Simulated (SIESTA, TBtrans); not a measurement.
# Transport through 2 layers of VN(001) between V(100) leads (relaxed at zero bias, lead layers held), part 2 of 3

Which level of theory is enough for the transmission of 2 layers of VN(001) between V(100) leads (relaxed at zero bias, lead layers held)? The current runs along the third cell vector; the first and last atoms are layers of the leads.

SIESTA 5.4.2 and TBtrans 5.4.2; PBE, numerical atomic orbitals (DZP), PseudoDojo norm-conserving files converted to PSML; other levels are named step by step (the session's first sound run).

So far. Step 2 (Relaxing the channel): The path lists 8 of the run's 9 geometries; the energy of the last one is missing from the table. From the first geometry to the last the energy changes by -0.262 eV. Step 3 (Bulk run of the lead): SIESTA lists orbital radii in bohr. The longest on the lead's atoms, 7.34 bohr, is 3.88 Å, so two such orbitals overlap up to 7.77 Å; the nearest atoms of layers two apart are 10.68 Å apart.

### Step 4. The junction at zero bias, case PBE, DZP, periodic

This step: PBE, numerical atomic orbitals (DZP), PseudoDojo norm-conserving files converted to PSML; periodic run of the junction (SIESTA 5.4.2).

System of this step: 2 layers of VN(001) between V(100) leads as built, then relaxed. The cell holds 20 atoms: 18 V and 2 N. Cell: a = 2.990 Å, b = 2.990 Å, c = 28.655 Å, α = 90.0°, β = 90.0°, γ = 90.0°. Regions: left electrode layer, 6 atoms (6 V); scattering region, 8 atoms (6 V and 2 N); right electrode layer, 6 atoms (6 V). The structure's axis is c.

The junction runs as a periodic cell, and its Hamiltonian is saved for the transmission.

DEV.fdf reads:

```
SystemLabel DEV
NumberOfAtoms 20
NumberOfSpecies 2
%block ChemicalSpeciesLabel
  1 23 V
  2 7 N
%endblock ChemicalSpeciesLabel
LatticeConstant 1.0 Ang
%block LatticeVectors
  2.990000 0.000000 0.000000
  0.000000 2.990000 0.000000
  0.000000 0.000000 28.655000
%endblock LatticeVectors
AtomicCoordinatesFormat Ang
%block AtomicCoordinatesAndAtomicSpecies
  0.000000 0.000000 0.747500 1
  1.495000 1.495000 2.242500 1
  0.000000 0.000000 3.737500 1
  1.495000 1.495000 5.232500 1
  0.000000 0.000000 6.727500 1
  1.495000 1.495000 8.222500 1
  -0.000000 -0.000000 9.800052 1
  1.495000 1.495000 11.298994 1
  1.495000 1.495000 13.249338 2
  -0.000000 -0.000000 13.383842 1
  -0.000000 -0.000000 15.405352 2
  1.495000 1.495000 15.271077 1
  -0.000000 0.000000 17.356138 1
  1.495000 1.495000 18.854726 1
  0.000000 0.000000 20.432500 1
  1.495000 1.495000 21.927500 1
  0.000000 0.000000 23.422500 1
  1.495000 1.495000 24.917500 1
  0.000000 0.000000 26.412500 1
  1.495000 1.495000 27.907500 1
%endblock AtomicCoordinatesAndAtomicSpecies
XC.Functional GGA
XC.Authors PBE
PAO.BasisSize DZP
PAO.EnergyShift 0.01 Ry
PAO.SplitNorm 0.15
Mesh.Cutoff 300 Ry
ElectronicTemperature 300 K
Spin non-polarized
MaxSCFIterations 200
SCF.MustConverge true
SCF.DM.Tolerance 0.0001
SCF.H.Tolerance 0.001 eV
SCF.Mixer.Method Pulay
SCF.Mixer.Weight 0.05
SCF.Mixer.History 10
WriteMullikenPop 1
%block kgrid.MonkhorstPack
  10 0 0 0.0
  0 10 0 0.0
  0 0 2 0.0
%endblock kgrid.MonkhorstPack
%block TS.Elecs
  Left
  Right
%endblock TS.Elecs
%block TS.Elec.Left
  HS ELEC.TSHS
  DM-init bulk
  chemical-potential Left
  semi-inf-direction -A3
  electrode-position 1
  bulk true
  Eta 0.0001 eV
  Out-of-core true
  tbt.Out-of-core false
%endblock TS.Elec.Left
%block TS.Elec.Right
  HS ELEC.TSHS
  DM-init bulk
  chemical-potential Right
  semi-inf-direction +A3
  electrode-position end -1
  bulk true
  Eta 0.0001 eV
  Out-of-core true
  tbt.Out-of-core false
%endblock TS.Elec.Right
%block TS.ChemPots
  Left
  Right
%endblock TS.ChemPots
%block TS.ChemPot.Left
  mu V/2
  contour.eq
    begin
      C-Left
      T-Left
    end
%endblock TS.ChemPot.Left
%block TS.Contour.C-Left
  part circle
  from -90.0 eV + V/2 to -10 kT + V/2
  points 40
  method g-legendre
%endblock TS.Contour.C-Left
%block TS.Contour.T-Left
  part tail
  from prev to inf
  points 10
  method g-fermi
%endblock TS.Contour.T-Left
%block TS.ChemPot.Right
  mu -V/2
  contour.eq
    begin
      C-Right
      T-Right
    end
%endblock TS.ChemPot.Right
%block TS.Contour.C-Right
  part circle
  from -90.0 eV - V/2 to -10 kT - V/2
  points 40
  method g-legendre
%endblock TS.Contour.C-Right
%block TS.Contour.T-Right
  part tail
  from prev to inf
  points 10
  method g-fermi
%endblock TS.Contour.T-Right
TS.Elecs.Neglect.Principal true
TS.Contours.Eq.Pole 2.5 eV
%block TS.Contours.nEq
  neq
%endblock TS.Contours.nEq
%block TS.Contour.nEq.neq
  part line
  from -|V|/2 - 5 kT to |V|/2 + 5 kT
  delta 0.02 eV
  method mid-rule
%endblock TS.Contour.nEq.neq
Diag.ParallelOverK true
SaveElectrostaticPotential true
DM.UseSaveDM true
SolutionMethod diagon
TS.HS.Save true
```

Command:

```bash
> OMP_NUM_THREADS=1 mpirun -n 4 siesta DEV.fdf > periodic.scf0.out
```

What it wrote:

```text
[set-up: chosen lines alone; mixer, timer, moment and ruler lines and repeats of a warning are left out throughout]
                           *  WELCOME TO SIESTA  *
reinit: Reading from file DEV.fdf
reinit: System Label: DEV
Semicore shell(s) with  8 electrons included in the valence for V
# WARNING: This information might be incomplete!
siesta: System type = bulk
initatomlists: Number of atoms, orbitals, and projectors:     20   368   340
redata: Spin configuration                          = none
redata: Mesh Cutoff                                 =   300.0000 Ry
redata: Max. number of SCF Iter                     =      200
Total number of electrons:   244.000000
siesta: k-grid: Number of k-points = 116
Attempting to read DM from file... Failed...
InitMesh: MESH = 32 x 32 x 300 = 307200
InitMesh: Mesh cutoff (required, used) =   300.000   302.931 Ry
[...]
iscf     Eharris(eV)        E_KS(eV)     FreeEng(eV)     dDmax    Ef(eV) dHmax(eV)
   scf:    1   -34688.519073   -36088.223703   -36088.260933  1.494818 -4.939080216.931813
   scf:    2   155828.288561    23740.309060    23740.286275  5.717483 -5.129155**********
   scf:    3   -34251.748048   -36539.163689   -36539.226165  5.587730 -4.918724 70.367874
   scf:    4   -36545.911612   -36661.844703   -36661.885169  0.300992 -5.007263 27.792427
   scf:    5   -36691.612520   -36681.989536   -36682.038690  0.089563 -5.082328 13.631914
   scf:    6   -36511.535533   -36632.377941   -36632.444323  0.167991 -5.399966 62.922961
   scf:    7   -36535.837088   -36601.519155   -36601.592826  0.107008 -5.551006 82.308441
   scf:    8   -36347.695593   -36635.041883   -36635.087734  0.585172 -5.749138 76.492170
   scf:    9   -36674.724162   -36700.765046   -36700.835084  0.266739 -6.152977 10.280328
   scf:   10   -36703.376936   -36702.670009   -36702.740221  0.019284 -6.149696 13.308302
   scf:   11   -36586.449156   -36673.067044   -36673.132598  0.168347 -6.048980 28.500792
   scf:   12   -36621.546882   -36678.679601   -36678.749461  0.122731 -6.321748 43.200951
   scf:   13   -36709.933887   -36706.743631   -36706.814002  0.051411 -6.277224  5.600788
   scf:   14   -36707.321100   -36707.119377   -36707.190196  0.012028 -6.277192  2.087040
   scf:   15   -36707.189274   -36707.170084   -36707.241155  0.005218 -6.277928  0.572991
   scf:   16   -36707.180406   -36707.179745   -36707.251008  0.002456 -6.278112  0.183571
   scf:   17   -36707.181011   -36707.180642   -36707.251945  0.000932 -6.278422  0.237372
   scf:   18   -36707.180319   -36707.180729   -36707.252022  0.000255 -6.278367  0.223645
   scf:   19   -36707.186101   -36707.183738   -36707.255071  0.004185 -6.282022  0.053069
   scf:   20   -36707.186543   -36707.185467   -36707.256864  0.005271 -6.285642  0.058837
   scf:   21   -36707.185539   -36707.185531   -36707.256937  0.000555 -6.286404  0.025926
   scf:   22   -36707.185561   -36707.185554   -36707.256961  0.000106 -6.286388  0.014538
   scf:   23   -36707.185654   -36707.185608   -36707.257022  0.000447 -6.286768  0.020192
   scf:   24   -36707.185737   -36707.185677   -36707.257115  0.000973 -6.287514  0.012899
   scf:   25   -36707.185706   -36707.185694   -36707.257147  0.000645 -6.287960  0.008916
   scf:   26   -36707.185697   -36707.185695   -36707.257151  0.000119 -6.288064  0.008365
   scf:   27   -36707.185697   -36707.185697   -36707.257154  0.000117 -6.288161  0.005799
   scf:   28   -36707.185698   -36707.185698   -36707.257160  0.000303 -6.288430  0.005453
   scf:   29   -36707.185693   -36707.185696   -36707.257158  0.000030 -6.288436  0.012370
   scf:   30   -36707.185699   -36707.185699   -36707.257163  0.000195 -6.288685  0.004650
   scf:   31   -36707.185699   -36707.185699   -36707.257164  0.000094 -6.288821  0.003363
   scf:   32   -36707.185699   -36707.185699   -36707.257164  0.000030 -6.288914  0.001167
   scf:   33   -36707.185699   -36707.185699   -36707.257164  0.000028 -6.288944  0.001509
   scf:   34   -36707.185699   -36707.185699   -36707.257164  0.000006 -6.288954  0.000766
SCF Convergence by DM+H criterion
max |DM_out - DM_in|         :     0.0000056409
max |H_out - H_in|      (eV) :     0.0007660346
SCF cycle converged after 34 iterations
[...]
siesta: E_KS(eV) =           -36707.1857
[...]
Max    0.625981    constrained
[...]
siesta: Final energy (eV):
siesta:  Band Struct. =   -8166.500214
siesta:       Kinetic =   15321.449615
siesta:       Hartree =    7425.360683
siesta:         Edftu =       0.000000
siesta:       Eso     =       0.000000
siesta:    Ext. field =       0.000000
siesta:         Exch. =   -5411.013753
siesta:         Corr. =    -360.080078
siesta:     Bulk bias =       0.000000
siesta:   Exch.-corr. =   -5771.093831
siesta:  Ion-electron =  -32498.195451
siesta:       Ion-ion =  -21184.706715
siesta:       Ekinion =       0.000000
siesta: D3 dispersion =       0.000000
siesta:         Total =  -36707.185699
siesta:         Fermi =      -6.288954
siesta: Atomic forces (eV/Ang):
siesta:      1    0.000000   -0.000000   -0.029402
siesta:      2    0.000000    0.000000   -0.014092
siesta:      3    0.000000   -0.000000    0.004898
siesta:      4    0.000000    0.000000    0.046091
siesta:      5   -0.000000    0.000000    0.040539
siesta:      6   -0.000000   -0.000000    0.625301
siesta:      7   -0.000000    0.000000    0.004508
siesta:      8    0.000000    0.000000   -0.079813
siesta:      9   -0.000000    0.000000   -0.047617
siesta:     10   -0.000000   -0.000000    0.130006
siesta:     11    0.000000    0.000000    0.051737
siesta:     12   -0.000000    0.000000   -0.130505
siesta:     13   -0.000000   -0.000000    0.073515
siesta:     14    0.000000   -0.000000   -0.003427
siesta:     15    0.000000    0.000000   -0.625981
siesta:     16    0.000000   -0.000000   -0.040565
siesta:     17    0.000000    0.000000   -0.046401
siesta:     18    0.000000    0.000000   -0.004836
siesta:     19   -0.000000    0.000000    0.014260
siesta:     20   -0.000000    0.000000    0.029501
siesta: ----------------------------------------
siesta:    Tot    0.000000    0.000000   -0.002284
[...]
WARNING: BASIS_ENTHALPY and BASIS_HARRIS_ENTHALPY files are deprecated. They will be removed in future releases.
[...]
Mulliken Atomic Populations:
Atom #   charge [q] valence [e]  Species
     1     0.001031   12.998969  V
     2    -0.001257   13.001257  V
     3     0.001675   12.998325  V
     4     0.001641   12.998359  V
     5    -0.007347   13.007347  V
     6     0.006684   12.993316  V
     7    -0.014001   13.014001  V
     8     0.197836   12.802164  V
     9    -0.844362    5.844362  N
    10     0.658122   12.341878  V
    11    -0.844374    5.844374  N
    12     0.658130   12.341870  V
    13     0.197833   12.802167  V
    14    -0.014022   13.014022  V
    15     0.006681   12.993319  V
    16    -0.007338   13.007338  V
    17     0.001629   12.998371  V
    18     0.001670   12.998330  V
    19    -0.001264   13.001264  V
    20     0.001030   12.998970  V
--------------------
 Total    -0.000000
[...]
Job completed
Job completed
```

Wall time 4.4 min (4 MPI ranks of Intel Xeon Platinum 8375C at 2.90GHz (Ice Lake), shared host); peak memory 1.1 GiB.

This step gave:

```yaml
free_energy: -36707.2572 eV
fermi_energy: -6.289 eV
orbitals: 368
lead_step: 0.01800 eV
```

This run is periodic; the leads' self-energies come in only at the next step. Counted from each run's Fermi level, the end layer's on-site energies lie 0.018 eV from those of the bulk electrode, a small step on average.

### Step 5. Transmission at zero bias, case PBE, DZP, periodic

This step: PBE, numerical atomic orbitals (DZP), PseudoDojo norm-conserving files converted to PSML; Hamiltonian of the periodic cell between leads' self-energies (TBtrans 5.4.2).

T(E) comes from the Green function of the saved Hamiltonian with both leads attached, energy by energy.

TBT.fdf reads:

```
TS.Voltage 0 eV
TBT.HS DEV.TSHS
%block TBT.k
  18 0 0 0.0
  0 18 0 0.0
  0 0 1 0.0
%endblock TBT.k
%block TBT.Contour.line
  from -1.02 eV to 1.02 eV
  delta 0.04 eV
  method mid-rule
%endblock TBT.Contour.line
TBT.T.Bulk true
TBT.DOS.Gf true
TBT.T.Eig 0
TBT.Elecs.Eta 0.0001 eV
%include DEV.fdf
```

Command:

```bash
> OMP_NUM_THREADS=1 mpirun -n 4 tbtrans TBT.fdf > periodic.tbt0.out
```

What it wrote:

```text
[set-up: chosen lines alone; mixer, timer, moment and ruler lines and repeats of a warning are left out throughout]
                           *  WELCOME TO TBtrans  *
reinit: Reading from file TBT.fdf
reinit: System Label: DEV
tbt: Number of transport k-points = 164
tbt: Electronic temperature (reference)             =  300.0000 K
tbt: No applied bias
tbt:           >> Electrodes <<
tbt: >> Left
tbt:   Chemical shift                               =    0.000000 eV
tbt:   Electronic temperature                       =  300.000000 K
tbt:   Electrode self-energy imaginary Eta          =  0.1000E-03 eV
tbt: >> Right
tbt:   Chemical shift                               =    0.000000 eV
tbt:   Electronic temperature                       =  300.000000 K
tbt:   Electrode self-energy imaginary Eta          =  0.1000E-03 eV
ts:              >> TBtrans contour <<
 Left principal cell is perfect!
 Right principal cell is perfect!
Region (8): [A]-device
  [ 7 -- 14 ]
  [ 1 -- 6 ]
  [ 15 -- 20 ]
  [ 10 -- 14 ]
Region (2): [TRI] device region
tbt: [memory] sum of electrode and sparse: 10.927 MB
tbt: Estimated file size of DEV.TBT.nc: 11.848 MB
[...]
Currents (ensure entire Fermi function window):
Left -> Right, V [V] / I [A]:  0.00000     V /  0.00000     A
Left -> Right, V [V] / P [W]:  0.00000     V /  0.00000     W
```

Run time: 5.7 min. Hardware: 4 MPI ranks; peak memory 0.29 GiB.

Numbers from this step:

```
transmission at the Fermi level : 0.5290
open channels of the lead       : 2.537
conductance                     : 0.5359 G₀
conductance per area            : 4.64e14 S/m²
```

One spin. Table of transmission by energy, zero at the Fermi level:

energy (eV), transmission and a bar from the least value:
```
   -1.000      0.434 ###############
   -0.960      0.445 ################
   -0.920      0.405 ############
   -0.800      0.363 #######
   -0.720      0.379 #########
   -0.600      0.373 ########
   -0.520      0.413 #############
   -0.440      0.414 #############
   -0.400      0.414 #############
   -0.320      0.398 ###########
   -0.240      0.517 ########################
   -0.200      0.567 ##############################
   -0.160      0.557 #############################
   -0.040      0.518 ########################
    0.000      0.529 ##########################
    0.040      0.559 #############################
    0.160      0.531 ##########################
    0.240      0.498 ######################
    0.320      0.431 ###############
    0.440      0.301 
    0.520      0.314 #
    0.600      0.368 ########
    0.720      0.434 ###############
    0.760      0.444 ################
    0.800      0.429 ##############
    0.920      0.410 ############
    1.000      0.381 #########
```

At the mean Fermi level; k in fractions of b1, b2. Transmission by k, the first 40 of 164 rows:

```csv
k1,k2,weight,t
-0.4444,0,0.006173,0.5566
-0.3889,0,0.006173,0.923
-0.3333,0,0.006173,1.155
-0.2778,0,0.006173,1.807
-0.2222,0,0.006173,1.588
-0.1667,0,0.006173,1.492
-0.1111,0,0.006173,0.003214
-0.05556,0,0.006173,0.00331
0,0,0.003086,0.003651
0.5,0,0.003086,0.4609
-0.4444,0.05556,0.006173,0.9638
-0.3889,0.05556,0.006173,1.037
-0.3333,0.05556,0.006173,1.113
-0.2778,0.05556,0.006173,0.9069
-0.2222,0.05556,0.006173,0.899
-0.1667,0.05556,0.006173,0.9969
-0.1111,0.05556,0.006173,0.4461
-0.05556,0.05556,0.006173,0.003912
0,0.05556,0.006173,0.00331
0.05556,0.05556,0.006173,0.003912
0.1111,0.05556,0.006173,0.4461
0.1667,0.05556,0.006173,0.9969
0.2222,0.05556,0.006173,0.899
0.2778,0.05556,0.006173,0.9069
0.3333,0.05556,0.006173,1.113
0.3889,0.05556,0.006173,1.037
0.4444,0.05556,0.006173,0.9638
0.5,0.05556,0.006173,0.9378
-0.4444,0.1111,0.006173,1.538
-0.3889,0.1111,0.006173,1.373
-0.3333,0.1111,0.006173,0.9836
-0.2778,0.1111,0.006173,0.1436
-0.2222,0.1111,0.006173,0.1209
-0.1667,0.1111,0.006173,0.3121
-0.1111,0.1111,0.006173,0.6602
-0.05556,0.1111,0.006173,0.4461
0,0.1111,0.006173,0.003214
0.05556,0.1111,0.006173,0.4461
0.1111,0.1111,0.006173,0.6602
0.1667,0.1111,0.006173,0.3121
```

Mulliken DOS an atom, one spin over height of the atomic layer and energy from the Fermi level.

Ten even steps from '_' (0.15 states/eV) to '@' (2.03 states/eV), each cell a mean:
```
............
....____....
............
::........::
::..::::..::
::........::
##::....::##
--..::::..--
==::....::==
%%++....++%%
**--....--**
++::____::++
**::____::**
%%--____--%%
**::____::**
**::____::**
@@--____--@@
##--____--##
**==::::==**
**--____--**
##--____--##
##--____--##
```
Columns: height of the atomic layer (Å) from 9.80 to 18.9 (not evenly spaced); rows upwards: energy from the Fermi level (eV) from -1 to 1.

One spin. Table of open channels of the lead by energy, zero at the Fermi level:

energy (eV), open channels of the lead and a bar from the least value:
```
   -1.000       1.92 ###############
   -0.920       2.00 ################
   -0.800       2.13 ##################
   -0.720       2.22 ####################
   -0.600       2.10 ##################
   -0.520       2.30 #####################
   -0.440       2.18 ###################
   -0.320       2.57 ##########################
   -0.240       2.85 ##############################
   -0.160       2.84 ##############################
   -0.040       2.62 ##########################
    0.000       2.54 #########################
    0.040       2.39 #######################
    0.160       2.18 ###################
    0.240       1.98 ################
    0.320       1.71 ###########
    0.440       1.23 ####
    0.520       1.20 ###
    0.600       1.17 ###
    0.720       1.05 #
    0.800       1.08 #
    0.920       1.07 #
    1.000       1.01
```

One spin; device region. Density of states, device against energy, zero at the Fermi level; read off at these points:

```csv
energy (eV),"density of states, device (states/eV)"
-1.000,5.42
-0.920,5.56
-0.800,4.93
-0.720,9.15
-0.600,5.14
-0.520,7.62
-0.440,5.35
-0.320,4.35
-0.240,5.18
-0.200,7.78
-0.160,5.26
-0.040,4.49
0.000,5.12
0.040,7.16
0.160,10.0
0.240,5.27
0.320,3.61
0.360,8.62
0.440,5.17
0.520,3.85
0.600,4.49
0.720,2.75
0.800,2.49
0.920,2.93
1.000,3.87
```

The conductance is 0.536 G0. By hand: With G0 = 2e²/h = 77.48 µS, G = 0.536 × 77.48 µS = 41.5 µS, a resistance of 24.1 kΩ a cell. Per area that is a resistance of 0.00215 Ω µm², or 1.70 fΩ m² once the contact resistance of the lead's 2.526 channels (thermal mean) is taken off.

(Part 2 of 3 ends here.)

[Logs are printed without paths, hosts, clocks, repeated set-up lines and the standing remarks that a program may print on its own settings, such as how far it seeks lower states.]

[Hosts, paths, dates, database ids (printed as entryN), source tags and the programs' standing remarks are cut or masked in the printed files.]

[The hand estimate by Mott's formula is printed only where it lies within 25 % of the full integral.]
